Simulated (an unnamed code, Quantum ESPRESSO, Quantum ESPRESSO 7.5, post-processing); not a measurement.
# 1T-IrS2, 1 layer: response to a perpendicular field

How does 1T-IrS2, 1 layer respond to a gate-like field without added charge?

Method: plane-wave DFT, PBE, GBRV ultrasoft pseudopotentials (geometry and cross-check by the unnamed code with PAW datasets; geometry under PBE), in Quantum ESPRESSO 7.5.

Report form: the programs' logs are mostly left out.

**1. The starting structure**

The cell holds 3 atoms: 2 S and 1 Ir. Cell: a = 3.352 Å, b = 3.352 Å, c = 19.628 Å, α = 90.0°, β = 90.0°, γ = 120.0°. It derives from IrS2. Vacuum lies along c.

This sheet is a model structure: its symmetry is held, and its stability is not tested here.

This run has no spin polarisation although its electron count is odd. A spin-polarised state was not tried and may lie lower.

**2. Relaxation with the unnamed code**

The geometry comes first, from a plane-wave PAW code, so that the later runs on this slab share one structure.

input.yaml

```yaml
crystal:
  lattice:
    - [3.351707, 0.0, 0.0]
    - [-1.6758535, 2.902663408, 0.0]
    - [0.0, 0.0, 19.6277552362]
  atoms:
    - { symbol: S, position: [0.6666666667, 0.3333333333, 0.43306022] }
    - { symbol: Ir, position: [0.0, 0.0, 0.5] }
    - { symbol: S, position: [0.3333333333, 0.6666666667, 0.56693978] }
kpoints:
  mp_grid: { grid: [12, 12, 1] }
hamiltonian:
  xc: pbe
scf:
  occupations: { method: fermi_dirac, width: 0.05 }
  convergence: { dr2_threshold: 1.0e-08 }
efield:
  axis: 3
  dipole_correction: true
  ramp_position: 0.97
  ramp_width: 0.04
relax:
  f_tol: 0.01
  cell: { fix: [c, alpha, beta] }
output:
  write_potential: true
  write_density: true
  volumetric_format: npy
```

Command:

```console
$ dft run input.yaml --threads 4 --pin off --max-ram 8192MiB --backend cpu --events-out ev --progress --plain --runs-dir out
```

Elapsed: 8.2 s, on 4 threads of Arm Neoverse V1, shared host; peak memory 0.48 GiB.

The steps of the relaxation:

```tsv
step	energy less that of the first step (eV)	largest force component (eV/Å)	pressure (GPa)	volume (Å³)
1	0.0000	0.2925	3.07	190.96
2	-0.2641	0.1504	0.29	209.53
3	-0.2815	0.0162	0.03	215.63
4	-0.2815	0.0008	0.00	215.65
5*	-0.2831	0.0003	0.01	215.65
```

Relaxation steps marked * repeat the geometry before them on a plane-wave basis chosen anew for their cell, so energy and pressure can jump there.

```tsv
cell as run	before	after	change
a (Å)	3.352	3.562	+6.3 %
b (Å)	3.352	3.562	+6.3 %
```

The atoms that moved most (Å, along periodic axes as changes of fractional coordinates times the final cell, across vacuum about the mean position):

```tsv
atom	dx	dy	dz	length
S1	0.000	0.000	0.119	0.119
S3	0.000	0.000	-0.119	0.119
```

Final coordinates:

```xyz
3
Lattice="3.5618 0.0000 0.0000 -1.7809 3.0846 0.0000 0.0000 0.0000 19.6278" Properties=species:S:1:pos:R:3
S     1.7809    1.0282    8.6195
Ir    0.0000    0.0000    9.8139
S     0.0000    2.0564   11.0083
```

This step gave:

| Quantity | Value |
| --- | --- |
| free energy | -13740.1430 eV |
| energy at zero smearing | -13740.1298 eV |
| smearing term TS | 0.02651 eV |
| Fermi energy | -1.705 eV |
| symmetry operations | 6 |
| work function of the upper face | 5.837 eV |
| work function of the lower face | 5.837 eV |
| dipole along the normal | 2.07e-6 e·Å |

**3. Ground state: no field**

The zero-field run is the reference. tefield and dipfield are on already, so that all runs share k-points and boundary.

Level of this step: plane-wave DFT, PBE, GBRV ultrasoft pseudopotentials (Quantum ESPRESSO 7.5).

f0.in

```
&control
  prefix = 'f0'
  outdir = './out'
  pseudo_dir = './pseudo'
  calculation = 'scf'
  tprnfor = .true.
  tefield = .true.
  dipfield = .true.
/
&system
  ibrav = 0
  nat = 3
  ntyp = 2
  ecutwfc = 40
  ecutrho = 200
  occupations = 'smearing'
  smearing = 'fd'
  degauss = 0.004
  edir = 3
  emaxpos = 0.97
  eopreg = 0.04
  eamp = 0.0
/
&electrons
  conv_thr = 1e-09
  mixing_beta = 0.4
  electron_maxstep = 120
  mixing_mode = 'plain'
/
ATOMIC_SPECIES
  S   32.0600  s_pbe_v1.4.uspp.F.UPF
  Ir  192.2170  ir_pbe_v1.2.uspp.F.UPF
CELL_PARAMETERS angstrom
  3.56180968393974 0.00000000000000 0.00000000000000
  -1.78090484196987 3.08461766973724 0.00000000000000
  0.00000000000000 0.00000000000000 19.62775523620000
ATOMIC_POSITIONS crystal
  S   0.666666666667 0.333333333333 0.439148526026
  Ir  -0.000000000000 -0.000000000000 0.499999993362
  S   0.333333333333 0.666666666667 0.560851480611
K_POINTS automatic
  12 12 1 0 0 0
```

Command:

```console
$ OMP_NUM_THREADS=1 mpirun -n 4 pw.x -nk 4 -in f0.in > f0.out
```

Numbers from this step:

| Quantity | Value |
| --- | --- |
| free energy | -3129.6699 eV |
| energy at zero smearing | -3129.6541 eV |
| Fermi energy | -1.766 eV |
| dipole along the normal | 2.08e-5 e·Å |

Routines nest. By routine:

```tsv
routine	calls
PWSCF	1
electrons	1
c_bands	12
cegterg	228
h_psi	1173
fftw	27984
vloc_psi	1173
sum_band	12
calbec	1477
add_vuspsi	1173
h_psi:calbec	1173
s_psi	1173
init_run	1
newd	13
```

The run needed 12 iterations to bring the estimated error under 1e-09 Ry; the largest force on any atom, held or free, is 0.03 eV/Å.

**4. Electrostatic potential**

plot_num = 11 writes the bare and Hartree potential. It leaves out exchange and correlation, which fade slowly, so it flattens close to the surface.

f0.pot.in

```
&inputpp
  prefix = 'f0'
  outdir = './out'
  filplot = 'f0.pot.dat'
  plot_num = 11
/
```

Command:

```console
$ OMP_NUM_THREADS=1 mpirun -n 4 pp.x -in f0.pot.in > f0.pot.out
```

This step gave:

| Property | Result |
| --- | --- |
| work function of the upper face | 5.842 eV |
| slope of the potential above | 2.16e-5 eV/Å |
| upper vacuum line continued to the top atoms, over the Fermi level | 5.842 eV |
| work function of the lower face | 5.842 eV |
| slope of the potential below | -1.80e-5 eV/Å |
| lower vacuum line continued to the bottom atoms, over the Fermi level | 5.842 eV |

The vacuum is flat to 0.1 meV/Å, so its level is well defined. Inside the slab the curve depends on the local part of the pseudopotentials; only the vacuum level has a meaning of its own.

**5. Bands along a path: no field**

The density is frozen and the levels are solved along a path.

f0.bands.in is the input of step 3 with these lines changed:

```diff
@@ -1,7 +1,6 @@
 &control
-  prefix = 'f0'
+  prefix = 'f0.bands'
   outdir = './out'
   pseudo_dir = './pseudo'
-  calculation = 'scf'
-  tprnfor = .true.
+  calculation = 'bands'
   tefield = .true.
@@ -22,8 +21,9 @@
   eamp = 0.0
+  nbnd = 19
 /
 &electrons
-  conv_thr = 1e-09
+  conv_thr = 1e-07
   mixing_beta = 0.4
   electron_maxstep = 120
-  mixing_mode = 'plain'
+  mixing_mode = 'local-TF'
 /
@@ -40,3 +40,7 @@
   S   0.333333333333 0.666666666667 0.560851480611
-K_POINTS automatic
-  12 12 1 0 0 0
+K_POINTS crystal_b
+4
+  0.0000000000 0.0000000000 0.0000000000 14
+  0.5000000000 0.0000000000 0.0000000000 14
+  0.3333333333 0.3333333333 0.0000000000 14
+  0.0000000000 0.0000000000 0.0000000000 1
```

Command:

```console
$ cp -r out/f0.save out/f0.bands.save
$ cp out/f0.xml out/f0.bands.xml
$ OMP_NUM_THREADS=1 mpirun -n 4 pw.x -nk 4 -in f0.bands.in > f0.bands.out
```

Band numbers count within the set of bands kept for display. The electronic bands at the labelled points (eV, zero at the Fermi level; # counts the bands kept):

```tsv
point	#6	#7	#8	#9	#10	#11	#12	#13
Γ	-1.05	-0.63	-0.63	-0.27	3.69	3.69	5.04	5.32
halfway	-1.63	-0.54	-0.27	0.19	2.19	3.17	5.96	6.29
M	-1.70	-1.48	-1.35	-1.13	3.40	3.46	5.74	6.47
halfway	-2.12	-1.61	-0.80	-0.34	2.74	3.14	6.42	7.51
K	-2.50	-1.87	-0.22	-0.22	2.61	2.61	7.13	8.79
halfway	-1.47	-0.88	-0.09	0.11	2.46	2.58	6.50	6.55
Γ	-1.05	-0.63	-0.63	-0.27	3.69	3.69	5.04	5.32
```

**6. Self-consistent run: field 0.1 V/Å**

eamp is the field in Hartree atomic units (1 a.u. = 51.42 V/Å). With dipfield on, it is the field in the vacuum beside an isolated sheet. The run starts from the density of the one before.

f1.in is the input of step 3 with these lines changed:

```diff
@@ -1,3 +1,3 @@
 &control
-  prefix = 'f0'
+  prefix = 'f1'
   outdir = './out'
@@ -21,3 +21,3 @@
   eopreg = 0.04
-  eamp = 0.0
+  eamp = 0.00194469
 /
@@ -28,2 +28,3 @@
   mixing_mode = 'plain'
+  startingpot = 'file'
 /
```

Command:

```console
$ cp -r out/f0.save out/f1.save
$ OMP_NUM_THREADS=1 mpirun -n 4 pw.x -nk 4 -in f1.in > f1.out
```

Numbers from this step:

| Item | Value |
| --- | --- |
| free energy | -3129.6713 eV |
| energy at zero smearing | -3129.6554 eV |
| Fermi energy | -1.751 eV |
| dipole along the normal | 0.02713 e·Å |

The dipole goes from 0.0000 to 0.0271 e Å, 0.2711 e Å per V/Å.

**7. Potential by pp.x**

f1.pot.in

```
&inputpp
  prefix = 'f1'
  outdir = './out'
  filplot = 'f1.pot.dat'
  plot_num = 11
/
```

Command:

```console
$ OMP_NUM_THREADS=1 mpirun -n 4 pp.x -in f1.pot.in > f1.pot.out
```

Numbers from this step:

```
slope of the potential above                                          : 0.1000 eV/Å
upper vacuum line continued to the top atoms, over the Fermi level    : 5.739 eV
slope of the potential below                                          : 0.09998 eV/Å
lower vacuum line continued to the bottom atoms, over the Fermi level : 5.947 eV
```

The slope in the vacuum is 0.100 eV/Å for an applied 0.10 V/Å, as it should be.

**8. SCF with pw.x: field 0.2 V/Å**

f2.in is the input of step 6 with these lines changed:

```diff
@@ -1,3 +1,3 @@
 &control
-  prefix = 'f1'
+  prefix = 'f2'
   outdir = './out'
@@ -21,3 +21,3 @@
   eopreg = 0.04
-  eamp = 0.00194469
+  eamp = 0.00388938
 /
```

Command:

```console
$ cp -r out/f0.save out/f2.save
$ OMP_NUM_THREADS=1 mpirun -n 4 pw.x -nk 4 -in f2.in > f2.out
```

Numbers from this step:

```
free energy             : -3129.6753 eV
energy at zero smearing : -3129.6595 eV
Fermi energy            : -1.738 eV
dipole along the normal : 0.05432 e·Å
```

The dipole goes from 0.0000 to 0.0543 e Å, 0.2715 e Å per V/Å.

**9. Electrostatic potential**

f2.pot.in

```
&inputpp
  prefix = 'f2'
  outdir = './out'
  filplot = 'f2.pot.dat'
  plot_num = 11
/
```

Command:

```console
$ OMP_NUM_THREADS=1 mpirun -n 4 pp.x -in f2.pot.in > f2.pot.out
```

This step gave:

| Quantity | Value |
| --- | --- |
| slope of the potential above | 0.2000 eV/Å |
| upper vacuum line continued to the top atoms, over the Fermi level | 5.636 eV |
| slope of the potential below | 0.2000 eV/Å |
| lower vacuum line continued to the bottom atoms, over the Fermi level | 6.053 eV |

The slope in the vacuum is 0.200 eV/Å for an applied 0.20 V/Å, as it should be.

**10. Band structure: field 0.2 V/Å**

f2.bands.in is the input of step 5 with these lines changed:

```diff
@@ -1,3 +1,3 @@
 &control
-  prefix = 'f0.bands'
+  prefix = 'f2.bands'
   outdir = './out'
@@ -20,3 +20,3 @@
   eopreg = 0.04
-  eamp = 0.0
+  eamp = 0.00388938
   nbnd = 19
```

Command:

```console
$ cp -r out/f2.save out/f2.bands.save
$ cp out/f2.xml out/f2.bands.xml
$ OMP_NUM_THREADS=1 mpirun -n 4 pw.x -nk 4 -in f2.bands.in > f2.bands.out
```

Band numbers count within the set of bands kept for display. The electronic bands at the labelled points (eV, zero at the Fermi level; # counts the bands kept):

```tsv
point	#6	#7	#8	#9	#10	#11	#12	#13
Γ	-1.05	-0.63	-0.63	-0.27	3.69	3.69	4.66	5.39
halfway	-1.63	-0.54	-0.27	0.19	2.19	3.16	5.65	6.16
M	-1.70	-1.48	-1.35	-1.13	3.40	3.46	5.74	6.46
halfway	-2.12	-1.61	-0.80	-0.34	2.74	3.14	6.42	7.50
K	-2.50	-1.87	-0.22	-0.21	2.60	2.61	7.13	8.72
halfway	-1.47	-0.88	-0.09	0.11	2.45	2.57	6.00	6.76
Γ	-1.05	-0.63	-0.63	-0.27	3.69	3.69	4.66	5.39
```

Upper empty bands that drop with the field can be states of the vacuum, held by the sawtooth; they depend on the cell's width.

**11. Ground state: field -0.2 V/Å**

f3.in is the input of step 8 with these lines changed:

```diff
@@ -1,3 +1,3 @@
 &control
-  prefix = 'f2'
+  prefix = 'f3'
   outdir = './out'
@@ -21,3 +21,3 @@
   eopreg = 0.04
-  eamp = 0.00388938
+  eamp = -0.00388938
 /
```

Command:

```console
$ cp -r out/f0.save out/f3.save
$ OMP_NUM_THREADS=1 mpirun -n 4 pw.x -nk 4 -in f3.in > f3.out
```

Numbers from this step:

```
Fermi energy            : -1.798 eV
dipole along the normal : -0.05432 e·Å
```

The dipole goes from 0.0000 to -0.0543 e Å, 0.2717 e Å per V/Å.

**12. Potential by pp.x**

f3.pot.in

```
&inputpp
  prefix = 'f3'
  outdir = './out'
  filplot = 'f3.pot.dat'
  plot_num = 11
/
```

Command:

```console
$ OMP_NUM_THREADS=1 mpirun -n 4 pp.x -in f3.pot.in > f3.pot.out
```

Read from the output:

| Property | Result |
| --- | --- |
| slope of the potential above | -0.2000 eV/Å |
| upper vacuum line continued to the top atoms, over the Fermi level | 6.053 eV |
| slope of the potential below | -0.2000 eV/Å |
| lower vacuum line continued to the bottom atoms, over the Fermi level | 5.636 eV |

The slope in the vacuum is -0.200 eV/Å for an applied -0.20 V/Å, as it should be.

Each curve counts from the Fermi level of its own run.

The runs together. The potential energy by z:

```tsv
z (Å)	potential at 0 V/Å (eV)	potential at 0.1 V/Å (eV)	potential at 0.2 V/Å (eV)	potential at -0.2 V/Å (eV)
0	5.84	5.46	5.09	6.60
1	5.84	5.18	4.53	7.16
2	5.84	5.28	4.73	6.96
3	5.84	5.38	4.93	6.76
4	5.84	5.48	5.13	6.56
5	5.84	5.58	5.33	6.36
6	5.83	5.67	5.51	6.15
7	5.58	5.51	5.44	5.71
8	-0.107	-0.120	-0.132	-0.0830
9	-9.64	-9.64	-9.65	-9.64
10	-14.0	-14.0	-14.0	-14.0
11	-10.6	-10.6	-10.6	-10.6
12	3.97	3.99	4.02	3.92
13	5.76	5.86	5.96	5.56
14	5.84	6.03	6.23	5.45
15	5.84	6.14	6.43	5.25
16	5.84	6.24	6.63	5.05
17	5.84	6.34	6.83	4.85
18	5.84	6.44	7.03	4.65
19	5.84	6.52	7.19	4.50
```

**13. Bands along a path: field -0.2 V/Å**

f3.bands.in is the input of step 10 with these lines changed:

```diff
@@ -1,3 +1,3 @@
 &control
-  prefix = 'f2.bands'
+  prefix = 'f3.bands'
   outdir = './out'
@@ -20,3 +20,3 @@
   eopreg = 0.04
-  eamp = 0.00388938
+  eamp = -0.00388938
   nbnd = 19
```

Command:

```console
$ cp -r out/f3.save out/f3.bands.save
$ cp out/f3.xml out/f3.bands.xml
$ OMP_NUM_THREADS=1 mpirun -n 4 pw.x -nk 4 -in f3.bands.in > f3.bands.out
```

Band numbers count within the set of bands kept for display. Electronic bands along the path, in eV, zero at the Fermi level; # counts the bands kept:

```tsv
point	#6	#7	#8	#9	#10	#11	#12	#13
Γ	-1.05	-0.63	-0.63	-0.27	3.69	3.69	4.69	5.45
halfway	-1.63	-0.54	-0.27	0.19	2.19	3.16	5.67	6.20
M	-1.70	-1.48	-1.35	-1.13	3.40	3.46	5.74	6.46
halfway	-2.12	-1.61	-0.80	-0.34	2.74	3.14	6.42	7.50
K	-2.50	-1.87	-0.22	-0.21	2.60	2.61	7.13	8.72
halfway	-1.47	-0.88	-0.09	0.11	2.45	2.57	6.03	6.86
Γ	-1.05	-0.63	-0.63	-0.27	3.69	3.69	4.69	5.45
```

Upper empty bands that drop with the field can be states of the vacuum, held by the sawtooth; they depend on the cell's width.

**14. Valence density**

The density shows how far the electrons spill into the vacuum.

f0.rho.in

```
&inputpp
  prefix = 'f0'
  outdir = './out'
  filplot = 'f0.rho.dat'
  plot_num = 0
/
```

Command:

```console
$ OMP_NUM_THREADS=1 mpirun -n 4 pp.x -in f0.rho.in > f0.rho.out
```

Read from the output:

```
electrons by integration : 27.00 e
```

Mean over planes. The valence density, planar mean by z:

```tsv
z (Å)	valence density, planar mean (e/Å³)
5.0	3.2e-5
5.5	1.4e-4
6.0	6.2e-4
6.5	0.00295
7.0	0.0143
7.5	0.0684
8.0	0.243
8.5	0.377
9.0	0.562
9.5	1.11
10.0	1.10
10.5	0.664
11.0	0.412
11.5	0.290
12.0	0.0991
12.5	0.0215
13.0	0.00439
13.5	9.3e-4
14.0	2.1e-4
14.5	4.6e-5
```

Valence density in the ca plane at fractional y = 0.333, with atoms of S within 0.2 Å of it. It is the smooth field of the valence electrons, not physical close to the nuclei.

Ten even steps from '0' (0.0 e/Å³) to '9' (1.1 e/Å³), each cell a mean:
```
00000000000000000013565422211000000000000000
00000000000000000138889521000000000000000000
00000000000000000159778621000000000000000000
00000000000000000149778521000000000000000000
00000000000000000025887421110000000000000000
00000000000000000002344333322100000000000000
00000000000000000000123455543100000000000000
00000000000000000000113566654200000000000000
00000000000000000001123444432100000000000000
```
Columns run along c (16.0 Å, from fractional 0.06 to 0.88 of the cell), rows up along a (3.6 Å). Atoms in or near the plane, at fractional coordinates: S at (0.44, 0.67).

The density integrates to 27.000 electrons, as the 27 of the input ask.

**15. Density by pp.x**

f2.rho.in

```
&inputpp
  prefix = 'f2'
  outdir = './out'
  filplot = 'f2.rho.dat'
  plot_num = 0
/
```

Command:

```console
$ OMP_NUM_THREADS=1 mpirun -n 4 pp.x -in f2.rho.in > f2.rho.out
```

**16. Charge moved by a field of 0.2 V/Å**

This step gave:

* largest charge moved across a plane: 0.001097 e/Å²
* dipole step: -0.8942 eV

[end of part 1 of 2]

[Logs are printed without paths, hosts, clocks, repeated set-up lines and the standing remarks that a program may print on its own settings, such as how far it seeks lower states.]

[Hosts, paths, dates, database ids (printed as entryN), source tags and the programs' standing remarks are cut or masked in the printed files.]

[Maps of the electrostatic potential energy from the unnamed code leave out the sawtooth potential of an applied field or a dipole correction, so their vacuum need not be flat; planar profiles and work functions include it.]
